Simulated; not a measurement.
# Phonon-limited resistivity of HfZr2 in the C11b ordering

Question: is the lattice of HfZr2 in the C11b ordering stable, and if so, what are its coupling constant and resistivity?

Main program and level: unnamed code; DFT PBE, scalar-relativistic, plane waves, PAW.

The structure was built from a prototype and need not be the compound's stable phase.

## (1) Set-up

It takes space group I4/mmm (No. 139, tetragonal). The conventional cell has a = 3.582 Å, b = 3.582 Å, c = 10.746 Å, α = 90.00°, β = 90.00°, γ = 90.00°. Hf has 8 Zr at 3.10 Å nearest. Nearest to Zr lie 4 Hf at 3.10 Å and 4 Zr at 3.10 Å. Farther neighbours are not listed.

## (2) Relaxation

The structure is brought to rest under this functional.

File input.yaml:

```yaml
crystal:
  lattice:
    - [3.58195, 0.0, 0.0]
    - [0.0, 3.58195, 0.0]
    - [1.79097, 1.79097, 5.37292]
  atoms:
    - { symbol: Hf, position: [0.0, 0.0, 0.0] }
    - { symbol: Zr, position: [0.66666667, 0.66666667, 0.66666667] }
    - { symbol: Zr, position: [0.33333333, 0.33333333, 0.33333333] }
kpoints:
  mp_grid: { grid: [8, 8, 8] }
hamiltonian:
  xc: pbe
scf:
  occupations: { method: gaussian, width: 0.1 }
output:
  forces: true
  stress: true
  eigenvalues: true
relax:
  adjacent_minimum: "off"
  f_tol: 0.005
  max_steps: 80
  cell: { stress_tol: 0.05 }
```

Launch:

```bash
> dft run input.yaml --threads 4 --pin off --max-ram 8192MiB --backend cpu --events-out ev --progress --plain --runs-dir out
```

Numbers of over 12 decimals in the logs are rounded to 6 here.

Log:

```text
Engine: dft, aarch64-unknown-linux-gnu
Pseudopotentials: kind: paw
Pseudopotential: Hf, paw, valence charge 26, recommended cutoff 420 eV (normal), Hf.paw
Pseudopotential: Zr, paw, valence charge 12, recommended cutoff 420 eV (normal), Zr.paw
Functional definition: PBE
  parameter kappa = 0.804
  parameter beta = 0.066725
  exchange = pbe_x(kappa = kappa, mu = beta*pi^2/3)
  correlation = pbe_c(beta = beta)
Crystal: 3 atoms, lattice volume = 68.937 Å³
Basis set: ecut = 420 eV, 1329 PW (Γ), exchange–correlation on 48×48×80 points (8 copies of the dense FFT grid, shifted against one another)
Bands: 30, of which v1, the nominal top of the filled ones, is band 25 counted from 1 (24 counted from 0)
Symmetry: 16 space group operations
Space group: I4/mmm (ITA 139), of the structure as read, at distance tolerance 4.1e-5 Å
k-points: 59 of 512
Non-local potential: Hf, projectors of the file, l = 0: 3, l = 1: 2, l = 2: 2, l = 3: 3
Non-local potential: Zr, projectors of the file, l = 0: 3, l = 1: 2, l = 2: 2, l = 3: 2
PAW form: soft (Blöchl's): semilocal exchange-correlation on the pseudo side does not see the compensation charge
PAW one-centre angular grid: Hf, 590 points (default); XC on 64 Gauss nodes
PAW one-centre angular grid: Zr, 590 points (default); XC on 64 Gauss nodes
Initial density: superposition of atomic densities (neutral atoms: chi_scale 0, normalization atom), corrected by the library's trained network
Initial wavefunctions: pseudopotential atomic-orbital guess
Functional: x = pbe(κ = 0.804, μ = 0.219515), c = pbe(β = 0.066725)
SCF iter   1: F=—  HF=-24088.701013 eV  |F-HF|=—  |Δ(HF+E_count)|=         —  Δρ=2.81e-3  dr2=1.01e-2  ethr=1.77e-3  ⟨swp⟩=3.3  Hψ=5659  notcnv=0
preconditioner: auto → Kerker (q_TF=auto, 2.586 Å⁻¹)  [metal: Δε(μ)=0.019 eV  Ē_g=14.640 eV  σ=0.100 eV  W_gap=0.10  n_scr=24 (ndim 8)  ℏωp=27.6 eV  f_vac=0.000  D(μ)=5.83/eV (n_scr^D=62)]
SCF iter   2: F=—  HF=-24088.700546 eV  |F-HF|=—  |Δ(HF+E_count)|=   4.67e-4  Δρ=1.70e-3  dr2=3.15e-3  ethr=2.02e-5  ⟨swp⟩=1.7  Hψ=2303  notcnv=0
SCF iter   3: F=—  HF=-24088.700128 eV  |F-HF|=—  |Δ(HF+E_count)|=   4.18e-4  Δρ=3.53e-4  dr2=1.87e-4  ethr=6.30e-6  ⟨swp⟩=2.0  Hψ=2514  notcnv=0
SCF iter   4: F=—  HF=-24088.700062 eV  |F-HF|=—  |Δ(HF+E_count)|=   6.55e-5  Δρ=1.41e-4  dr2=1.41e-5  ethr=3.74e-7  ⟨swp⟩=2.3  Hψ=3069  notcnv=0
SCF iter   5: F=—  HF=-24088.700069 eV  |F-HF|=—  |Δ(HF+E_count)|=   6.74e-6  Δρ=6.30e-5  dr2=1.60e-6  ethr=2.82e-8  ⟨swp⟩=2.0  Hψ=2805  notcnv=0
SCF iter   6: F=-24088.700070 eV  HF=-24088.700070 eV  |F-HF|=4.51e-8  |Δ(HF+E_count)|=   4.35e-7  Δρ=9.80e-6  dr2=6.70e-8  ethr=2.00e-10  ⟨swp⟩=4.1  Hψ=8233  notcnv=0
SCF 1 converged in 6 iterations: F = -24088.700070 eV  dr2 = 6.70e-8
  greatest PAW one-centre occupation: 0.998 electrons in one spin orbital (limit 2), on the Hf atom at site 0 (counted from 0), in its partial waves of l = 0
relax step   1: F+E_penalty+E_count = -24088.70006962 eV  Δ(F+E_penalty+E_count) = +0.000e0 eV  max|allowed force component| = 1.737e-3 eV/Å  Δτ_max = 0.0000 Å  P = -1.412 GPa  Ω = 68.937 Å³  (6 SCF iters, dr2 threshold 1.00e-7 eV, accepted)
Crystal: 3 atoms, lattice volume = 66.682 Å³
Basis set: ecut = 420 eV, 1297 PW (Γ), exchange–correlation on 48×48×80 points (8 copies of the dense FFT grid, shifted against one another)
Initial density: handed on by an earlier stage of this run
Initial wavefunctions: those handed on with the density
iter 1 solved again at ethr=4.54e-7 eV; its pass at ethr=3.10e-3 eV (dr2=2.27e-4 eV) is discarded
SCF iter   1: F=—  HF=-24088.699803 eV  |F-HF|=—  |Δ(HF+E_count)|=         —  Δρ=8.76e-4  dr2=2.16e-4  ethr=4.54e-7  ⟨swp⟩=2.1  Hψ=10392  notcnv=0
preconditioner: auto → Kerker (q_TF=auto, 2.600 Å⁻¹)  [metal: Δε(μ)=0.016 eV  Ē_g=14.635 eV  σ=0.100 eV  W_gap=0.09  n_scr=24 (ndim 8)  ℏωp=28.0 eV  f_vac=0.000  D(μ)=5.13/eV (n_scr^D=54)]
SCF iter   2: F=—  HF=-24088.699761 eV  |F-HF|=—  |Δ(HF+E_count)|=   4.13e-5  Δρ=4.40e-4  dr2=6.62e-5  ethr=4.32e-7  ⟨swp⟩=2.0  Hψ=2891  notcnv=0
SCF iter   3: F=—  HF=-24088.699767 eV  |F-HF|=—  |Δ(HF+E_count)|=   5.66e-6  Δρ=1.82e-4  dr2=1.70e-5  ethr=1.32e-7  ⟨swp⟩=2.0  Hψ=3215  notcnv=0
SCF iter   4: F=—  HF=-24088.699764 eV  |F-HF|=—  |Δ(HF+E_count)|=   3.38e-6  Δρ=7.20e-5  dr2=3.33e-6  ethr=3.39e-8  ⟨swp⟩=2.0  Hψ=3231  notcnv=0
SCF iter   5: F=-24088.699763 eV  HF=-24088.699763 eV  |F-HF|=9.81e-8  |Δ(HF+E_count)|=   8.74e-7  Δρ=1.44e-5  dr2=1.21e-7  ethr=6.00e-10  ⟨swp⟩=3.2  Hψ=7391  notcnv=0
SCF 2 converged in 5 iterations: F = -24088.699763 eV  dr2 = 1.21e-7
relax step   2: F+E_penalty+E_count = -24088.69976253 eV  Δ(F+E_penalty+E_count) = +3.071e-4 eV  max|allowed force component| = 1.837e-2 eV/Å  Δτ_max = 0.0004 Å  P = +1.664 GPa  Ω = 66.682 Å³  energy of the carried Pulay correction = +3.189e-4 eV  (5 SCF iters, dr2 threshold 3.00e-7 eV, rejected (line search))
Crystal: 3 atoms, lattice volume = 67.974 Å³
iter 1 solved again at ethr=2.06e-7 eV; its pass at ethr=3.10e-3 eV (dr2=1.03e-4 eV) is discarded
SCF iter   1: F=—  HF=-24088.705520 eV  |F-HF|=—  |Δ(HF+E_count)|=         —  Δρ=5.10e-4  dr2=1.06e-4  ethr=2.06e-7  ⟨swp⟩=2.1  Hψ=10410  notcnv=0
preconditioner: auto → Kerker (q_TF=auto, 2.592 Å⁻¹)  [metal: Δε(μ)=0.010 eV  Ē_g=14.646 eV  σ=0.100 eV  W_gap=0.06  n_scr=24 (ndim 8)  ℏωp=27.8 eV  f_vac=0.000  D(μ)=5.54/eV (n_scr^D=62)]
SCF iter   2: F=—  HF=-24088.705499 eV  |F-HF|=—  |Δ(HF+E_count)|=   2.11e-5  Δρ=2.38e-4  dr2=2.47e-5  ethr=2.06e-7  ⟨swp⟩=2.0  Hψ=2939  notcnv=0
SCF iter   3: F=—  HF=-24088.705503 eV  |F-HF|=—  |Δ(HF+E_count)|=   4.59e-6  Δρ=9.31e-5  dr2=4.69e-6  ethr=4.93e-8  ⟨swp⟩=2.0  Hψ=3233  notcnv=0
SCF iter   4: F=—  HF=-24088.705508 eV  |F-HF|=—  |Δ(HF+E_count)|=   4.47e-6  Δρ=4.48e-5  dr2=1.32e-6  ethr=9.38e-9  ⟨swp⟩=2.0  Hψ=3232  notcnv=0
SCF iter   5: F=—  HF=-24088.705508 eV  |F-HF|=—  |Δ(HF+E_count)|=   2.24e-7  Δρ=9.77e-6  dr2=5.81e-8  ethr=2.65e-9  ⟨swp⟩=2.0  Hψ=2023  notcnv=0
SCF iter   6: F=—  HF=-24088.705508 eV  |F-HF|=—  |Δ(HF+E_count)|=   1.24e-8  Δρ=2.64e-6  dr2=3.49e-9  ethr=1.16e-10  ⟨swp⟩=2.0  Hψ=3247  notcnv=0
SCF iter   7: F=—  HF=-24088.705508 eV  |F-HF|=—  |Δ(HF+E_count)|=   1.15e-9  Δρ=4.98e-7  dr2=3.22e-10  ethr=6.98e-12  ⟨swp⟩=2.1  Hψ=3245  notcnv=0
SCF iter   8: F=-24088.705508 eV  HF=-24088.705508 eV  |F-HF|=0.00e0  |Δ(HF+E_count)|=  5.82e-11  Δρ=1.27e-7  dr2=1.20e-11  ethr=1.00e-12  ⟨swp⟩=4.2  Hψ=9086  notcnv=0
SCF 3 converged in 8 iterations: F = -24088.705508 eV  dr2 = 1.20e-11
[...]
relax step  10: F+E_penalty+E_count = -24088.76353786 eV  Δ(F+E_penalty+E_count) = -3.440e-2 eV  max|allowed force component| = 5.453e-2 eV/Å  Δτ_max = 0.0079 Å  P = -0.338 GPa  Ω = 68.745 Å³  energy of the carried Pulay correction = -2.854e-6 eV  (7 SCF iters, dr2 threshold 3.00e-7 eV, accepted)
relax step  11: F+E_penalty+E_count = -24088.82270967 eV  Δ(F+E_penalty+E_count) = -5.917e-2 eV  max|allowed force component| = 5.770e-3 eV/Å  Δτ_max = 0.0022 Å  P = +0.022 GPa  Ω = 68.643 Å³  energy of the carried Pulay correction = -2.091e-6 eV  (6 SCF iters, dr2 threshold 3.00e-7 eV, accepted)
relax step  12: F+E_penalty+E_count = -24088.86466235 eV  Δ(F+E_penalty+E_count) = -4.195e-2 eV  max|allowed force component| = 1.642e-2 eV/Å  Δτ_max = 0.0055 Å  P = +0.266 GPa  Ω = 68.443 Å³  energy of the carried Pulay correction = +1.238e-5 eV  (7 SCF iters, dr2 threshold 3.00e-7 eV, accepted)
relax step  13: F+E_penalty+E_count = -24088.87245945 eV  Δ(F+E_penalty+E_count) = -7.797e-3 eV  max|allowed force component| = 1.317e-2 eV/Å  Δτ_max = 0.0093 Å  P = +0.135 GPa  Ω = 68.329 Å³  energy of the carried Pulay correction = +1.449e-5 eV  (7 SCF iters, dr2 threshold 3.00e-7 eV, accepted)
relax step  14: F+E_penalty+E_count = -24088.87651098 eV  Δ(F+E_penalty+E_count) = -4.052e-3 eV  max|allowed force component| = 1.502e-2 eV/Å  Δτ_max = 0.0037 Å  P = -0.107 GPa  Ω = 68.571 Å³  energy of the carried Pulay correction = -1.478e-5 eV  (6 SCF iters, dr2 threshold 3.00e-7 eV, accepted)
relax step  15: F+E_penalty+E_count = -24088.87573013 eV  Δ(F+E_penalty+E_count) = +7.809e-4 eV  max|allowed force component| = 6.502e-2 eV/Å  Δτ_max = 0.0074 Å  P = +0.419 GPa  Ω = 68.246 Å³  energy of the carried Pulay correction = +3.175e-5 eV  (8 SCF iters, dr2 threshold 3.99e-8 eV, rejected (line search))
relax step  16: F+E_penalty+E_count = -24088.87657193 eV  Δ(F+E_penalty+E_count) = -6.094e-5 eV  max|allowed force component| = 5.132e-4 eV/Å  Δτ_max = 0.0014 Å  P = +0.002 GPa  Ω = 68.501 Å³  energy of the carried Pulay correction = -4.784e-6 eV  (10 SCF iters, accepted)
relax step  17: F+E_penalty+E_count = -24088.89575274 eV  Δ(F+E_penalty+E_count) = -1.918e-2 eV  max|allowed force component| = 5.450e-4 eV/Å  Δτ_max = 0.0000 Å  P = +0.422 GPa  Ω = 68.501 Å³  stress off target by 1.20e0 GPa  SCF on the basis re-selected at this cell (its energy is not comparable with the rows above)  (8 SCF iters)
relax step  18: F+E_penalty+E_count = -24088.89974043 eV  Δ(F+E_penalty+E_count) = -3.988e-3 eV  max|allowed force component| = 3.633e-2 eV/Å  Δτ_max = 0.0054 Å  P = -0.104 GPa  Ω = 68.918 Å³  energy of the carried Pulay correction = -5.399e-5 eV  (6 SCF iters, dr2 threshold 3.00e-7 eV, accepted)
relax step  19: F+E_penalty+E_count = -24088.90037345 eV  Δ(F+E_penalty+E_count) = -6.330e-4 eV  max|allowed force component| = 1.666e-2 eV/Å  Δτ_max = 0.0054 Å  P = +0.132 GPa  Ω = 68.738 Å³  energy of the carried Pulay correction = -1.950e-5 eV  (7 SCF iters, dr2 threshold 1.39e-7 eV, accepted)
relax step  20: F+E_penalty+E_count = -24088.90045179 eV  Δ(F+E_penalty+E_count) = -7.834e-5 eV  max|allowed force component| = 9.514e-4 eV/Å  Δτ_max = 0.0018 Å  P = +0.001 GPa  Ω = 68.839 Å³  energy of the carried Pulay correction = -3.610e-5 eV  (6 SCF iters, dr2 threshold 5.98e-8 eV, accepted)
iter 1 solved again at ethr=2.45e-9 eV; its pass at ethr=3.10e-3 eV (dr2=1.23e-6 eV) is discarded
SCF iter   1: F=—  HF=-24088.900502 eV  |F-HF|=—  |Δ(HF+E_count)|=         —  Δρ=2.29e-5  dr2=6.40e-8  ethr=2.45e-9  ⟨swp⟩=4.0  Hψ=11557  notcnv=0
preconditioner: auto → Kerker (q_TF=auto, 2.587 Å⁻¹)  [metal: Δε(μ)=0.017 eV  Ē_g=14.550 eV  σ=0.100 eV  W_gap=0.10  n_scr=20 (ndim 8)  ℏωp=27.6 eV  f_vac=0.000  D(μ)=4.53/eV (n_scr^D=50)]
SCF iter   2: F=—  HF=-24088.900504 eV  |F-HF|=—  |Δ(HF+E_count)|=   1.34e-6  Δρ=1.20e-5  dr2=1.41e-8  ethr=1.28e-10  ⟨swp⟩=2.8  Hψ=3149  notcnv=0
SCF iter   3: F=—  HF=-24088.900504 eV  |F-HF|=—  |Δ(HF+E_count)|=   9.17e-8  Δρ=1.07e-6  dr2=2.52e-10  ethr=2.83e-11  ⟨swp⟩=2.0  Hψ=2775  notcnv=0
SCF iter   4: F=—  HF=-24088.900504 eV  |F-HF|=—  |Δ(HF+E_count)|=  4.37e-10  Δρ=3.46e-7  dr2=1.49e-10  ethr=1.00e-12  ⟨swp⟩=6.3  Hψ=8872  notcnv=0
SCF iter   5: F=-24088.900504 eV  HF=-24088.900504 eV  |F-HF|=7.28e-12  |Δ(HF+E_count)|=  7.28e-11  Δρ=1.78e-7  dr2=2.35e-11  ethr=1.00e-12  ⟨swp⟩=4.2  Hψ=8663  notcnv=0
SCF 21 converged in 5 iterations: F = -24088.900504 eV  dr2 = 2.35e-11
relax step  21: F+E_penalty+E_count = -24088.90050360 eV  Δ(F+E_penalty+E_count) = -5.181e-5 eV  max|allowed force component| = 8.378e-4 eV/Å  Δτ_max = 0.0000 Å  P = +0.001 GPa  Ω = 68.839 Å³  stress off target by 4.66e-3 GPa  SCF on the basis re-selected at this cell (its energy is not comparable with the rows above)  (5 SCF iters)
basis re-selected at this cell: Δ(F+E_penalty+E_count) = -5.181e-5 eV, ΔP = -0.000 GPa vs the last step (what re-selecting the basis moved, of the pressure what is left beyond the Pulay correction that the steps carried, after the strain that the cell walked since its last selection, with what the two solves' SCF thresholds leave and, on support functions, any second-order correction that the steps lacked; it is no m [...]
SCF converged after 5 iterations
Free energy (F): -24088.900504 eV
Harris-Foulkes:  -24088.900504 eV  (|F-HF|=7.28e-12)
Internal energy: -24088.877840 eV  (E = F + TS)
E sigma→0 (E₀):  -24088.889172 eV
Entropy (-TS):   -0.022663 eV (-7.554 meV/atom)
Fermi energy:    15.816754 eV
--- Per-component energies (eV) ---
  E_band       = -213.257628
  E_kinetic    = 1090.093558
  E_local      = -7788.028745  (includes V_loc(G=0)·N_el)
  E_nonlocal   = -1083.150367
  E_hartree    = 3477.345113
  E_xc         = -623.092587
  E_vxc        = -647.610866  (∫ρ·V_xc dr)
  E_paw        = -12836.093997  (= ΣΔE_a)
  E_vpaw       = 1260.748460  (= ΣTr[D̂ρ^β])
  E_aug_tail   = 0.000048  (compensation charges beyond the density's cutoff)
  E_ewald      = -6325.950863
  E_smearing   = -0.022663  (= −TS)
  E_closure    = 0.000000  (closes the sum)
  Σ components = -24088.900504   (vs F -24088.900504, Δ=0.00e0)
--- Forces (eV/Å), atoms counted from 1 ---
  atom   1  Hf    -0.00000000    -0.00000000     0.00000000
  atom   2  Zr    -0.00000000    -0.00000000     0.00083779
  atom   3  Zr     0.00000000     0.00000000    -0.00083779
  max |Σ_I F_I| component: 2.17e-19 eV/Å
--- Stress (GPa, compression-positive) ---
       -0.000943       0.000000      -0.000000
        0.000000      -0.000943      -0.000000
       -0.000000      -0.000000       0.004664
  P = ⅓ Tr σ = 0.0009 GPa (0.009 kbar)
--- Band table (eV; the first three rows and the last of 59) ---
  k-point 0: bands = [... 21 lower, 12.9354, 14.1997, 14.2980, 16.8164, 16.9296, 16.9376, 16.9376, 17.1672, ... 1 higher]
  k-point 1: bands = [... 21 lower, 12.9274, 13.9865, 14.5736, 16.8290, 16.8414, 16.9827, 16.9827, 17.4498, ... 1 higher]
  k-point 2: bands = [... 21 lower, 12.8722, 13.7998, 14.9432, 16.5980, 17.0451, 17.1174, 17.1174, 17.9742, ... 1 higher]
  k-point 58: bands = [... 21 lower, 13.8582, 13.8582, 14.0572, 15.4179, 15.4179, 17.9484, 17.9484, 18.2483, ... 1 higher]
--- Relaxed structure (19 steps of the walk, 16 accepted, 2 SCFs on fresh bases) ---
  F+E_penalty+E_count = -24088.90050360 eV   max|allowed force component| = 8.378e-4 eV/Å   (the final SCF, on the basis selected at the relaxed cell)
  cell:  # Å, volume = 68.8388 Å³
    - [3.186763, -3.450042198842138e-13, 1.4827891331572734e-6]
    - [-3.4500421991361553e-13, 3.186763, 1.4827891332204635e-6]
    - [1.593378, 1.593378, 6.778503]
  atoms:
    - { symbol: Hf, position: [1.177106621467542e-19, 1.1771068139094178e-19, -2.35421806869417e-19] }
    - { symbol: Zr, position: [0.663876, 0.663876, 0.672248] }
    - { symbol: Zr, position: [0.336124, 0.336124, 0.327752] }
```

It took 45 s on 4 threads of Arm Neoverse V1, shared host; peak memory 0.47 GiB.

Step by step:

```
step  energy less that of the first step (eV)  largest force component (eV/Å)  pressure (GPa)  volume (Å³)
   1                                   0.0000                          0.0017           -1.41        68.94
   2                                   0.0003                          0.0184            1.66        66.68
   3                                  -0.0054                          0.0000           -0.16        67.97
   4                                  -0.0067                          0.0059            0.20        67.71
   5                                  -0.0056                          0.0635            3.15        65.95
   6                                  -0.0152                          0.0292            0.69        67.40
   7                                  -0.0233                          0.0291            0.64        67.57
   8                                  -0.0238                          0.0207            0.56        67.64
   9                                  -0.0291                          0.0058           -0.15        68.29
  10                                  -0.0635                          0.0545           -0.34        68.74
  11                                  -0.1226                          0.0058            0.02        68.64
  12                                  -0.1646                          0.0164            0.27        68.44
  13                                  -0.1724                          0.0132            0.13        68.33
  14                                  -0.1764                          0.0150           -0.11        68.57
  15                                  -0.1757                          0.0650            0.42        68.25
  16                                  -0.1765                          0.0005            0.00        68.50
 17*                                  -0.1957                          0.0005            0.42        68.50
  18                                  -0.1997                          0.0363           -0.10        68.92
  19                                  -0.2003                          0.0167            0.13        68.74
  20                                  -0.2004                          0.0010            0.00        68.84
 21*                                  -0.2004                          0.0008            0.00        68.84
```

Relaxation steps marked * repeat the geometry before them on a plane-wave basis chosen anew for their cell, so energy and pressure can jump there. Relaxation steps 2, 5, 15 were tried and not accepted.

Forces are held to the 16 operations that the run works with; a distortion that breaks them can't arise in this run.

```csv
cell as run,before,after,change
a (Å),3.582,3.187,-11.0 %
b (Å),3.582,3.187,-11.0 %
c (Å),5.940,7.143,+20.3 %
α (°),72.45,77.11,+6.4 %
β (°),72.45,77.11,+6.4 %
volume (Å³/atom),22.98,22.95,-0.1 %
```

The atoms that moved most (Å, as changes of fractional coordinates times the final cell):

| atom | dx | dy | dz | length |
| --- | --- | --- | --- | --- |
| Zr3 | 0.000 | 0.000 | -0.038 | 0.038 |
| Zr2 | 0.000 | 0.000 | 0.038 | 0.038 |

The relaxed structure:

```
Hf Zr
1.0
     3.18676    0.00000    0.00000
     0.00000    3.18676    0.00000
     1.59338    1.59338    6.77850
Hf Zr
1 2
Direct
  0.00000 0.00000 0.00000
  0.66388 0.66388 0.67225
  0.33612 0.33612 0.32775
```

This step gave:

* pressure: 9.26e-4 GPa
* volume per atom: 22.95 Å³
* metallic on mesh: yes
* gap on the k-mesh: 0 eV

The largest force is now 8.4e-4 eV/Å and the largest stress component 0.0047 GPa.

(Part 1 of 5 ends here.)

[Logs are printed without paths, hosts, clocks, repeated set-up lines and the standing remarks that a program may print on its own settings, such as how far it seeks lower states.]

[Hosts, paths, dates, database ids (printed as entryN), source tags and the programs' standing remarks are cut or masked in the printed files.]
